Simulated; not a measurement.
## Simulated STM of Ti(0001)-c(4x2)-Co, hcp site

The cell holds 17 atoms: 16 Ti and 1 Co. Its edges and angles: a = 5.900 Å, b = 5.110 Å, c = 26.395 Å, α = 90.0°, β = 90.0°, γ = 90.0°. Vacuum lies along c.

- method: plane-wave DFT, PBE-D3(BJ), built-in PAW; Tersoff-Hamann images (and 1 further level or step)
- program: unnamed code
- settings of one run: cutoff 420 eV, 10×12×1 k-mesh, Fermi-Dirac occupations, smearing width 0.05 eV, collinear spin, surface Ti(0001)-c(4x2)-Co, hcp site, biases (-0.1, -0.5, -1, 0.1, 0.5, 1) V, heights (3.5) Å, PAW set soft 2, starting moments on Co, summing to 2 μB
- cost: 4 runs, 1.7 h in all on 4 threads of Arm Neoverse V2, shared host (the runs of this entry)
- notes: The run is spin-polarised, with a total moment of -3.92 μB a cell (absolute 4.63). The program’s warnings: xc potential rough in thin density. Windows of 0.1 eV or less hold few states of the mesh, so their images are sensitive to sampling. The in-plane cell was held at the value typed in, not relaxed.
- work function: 4.08 eV
- filled states, sample bias -0.1 V, setpoint the mean density at 3.5 Å: corrugation 0.14 Å, highest 1.5 Å off the nearest upper atom (Co)
- filled states, sample bias -0.5 V, setpoint the mean density at 3.5 Å: corrugation 0.32 Å, highest over Co
- filled states, sample bias -1 V, setpoint the mean density at 3.5 Å: corrugation 0.38 Å, highest over Co
- empty states, sample bias +0.1 V, setpoint the mean density at 3.5 Å: corrugation 0.21 Å, highest 1.5 Å off the nearest upper atom (Co)
- empty states, sample bias +0.5 V, setpoint the mean density at 3.5 Å: corrugation 0.39 Å, highest over Co
- empty states, sample bias +1 V, setpoint the mean density at 3.5 Å: corrugation 0.73 Å, highest over Co

The bright spots lie over a site between the upper atoms or, by bias and height, over Co in the filled states and over a site between the upper atoms or, by bias and height, over Co in the empty states, with corrugations from 0.14 to 0.73 Å. Between 3 and 5 Å the density falls as exp(−2κz) with κ from 1.00 to 1.15 Å⁻¹, so the current drops by a factor of 7.3 to 9.9 per ångström.

[Hosts, paths, dates, database ids (printed as entryN), source tags and the programs' standing remarks are cut or masked in the printed files.]
